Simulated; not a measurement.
## Tc of YSiB in the AlB2 type from its phonons

It takes space group P-6m2 (No. 187, hexagonal). Conventional cell: a = 3.561 Å, b = 3.561 Å, c = 4.115 Å, α = 90.00°, β = 90.00°, γ = 120.00°. Nearest to Y lie 6 B at 2.91 Å and 6 Si at 2.91 Å. B has 3 Si at 2.06 Å and 6 Y at 2.91 Å nearest. Si has 3 B at 2.06 Å and 6 Y at 2.91 Å nearest. Farther neighbours are not listed.

```xyz
3
Lattice="3.5612 0.0000 0.0000 -1.7806 3.0841 0.0000 0.0000 0.0000 4.1150" Properties=species:S:1:pos:R:3 pbc="T T T"
Y     0.0000    0.0000    0.0000
B     0.0000    2.0560    2.0575
Si    1.7806    1.0280    2.0575
```

* method: DFT PBE, scalar-relativistic, plane waves, PAW; PAW set soft_1
* program: unnamed code
* settings of one run: cutoff 420 eV, 9×9×6 k-mesh, Methfessel-Paxton occupations, smearing width 0.2 eV, 18×18×12 scattering mesh, 3×3×2 q-mesh, PAW set soft 1
* cost: 9 runs, 9.8 min in all on 4 threads of AMD EPYC 9B14 (Zen 4), shared host (the runs of this entry)
* notes: The structure was built from a prototype and need not be the compound’s stable phase. The program’s warnings: phonon interpolation lacks quadrupole term. The resistivity is not converged: the component that moves most changes by 27 % between the two finest meshes at 300 K. The structure is a hand-built model. By the run’s own test λ is not converged in the fine mesh: it moves by 13 % between the two finest, and by up to 38 % in the other runs. The run’s transport test calls it not converged in the mesh; ρ(300 K) moves by 27 % in the component that moves most. The compound is a prototype filled by a generator; whether it can be made, and whether it orders so, was not tested. μ* is a typed number, phonons are harmonic, and spin fluctuations are left out; with λ this near or under μ*(1 + 0.62 λ), the formulas give Tc only to its order of magnitude, or none.
* meshes: q 3×3×2, k 9×9×6, scattering 18×18×12
* coupling constant λ: 0.212
* log mean phonon energy ħω_log: 31.6 meV

In the last run (PBE, q 3×3×2, k 9×9×6, scattering 18×18×12), with λ = 0.21 and ħω_log = 31.6 meV, Tc at μ* = 0.13 is under 1 mK by the formulas. In that run Allen and Dynes's formula gives no transition above 0.05 K at μ* = 0.10 or more.

[Logs are printed without paths, hosts, clocks, repeated set-up lines and the standing remarks that a program may print on its own settings, such as how far it seeks lower states.]

[Hosts, paths, dates, database ids (printed as entryN), source tags and the programs' standing remarks are cut or masked in the printed files.]
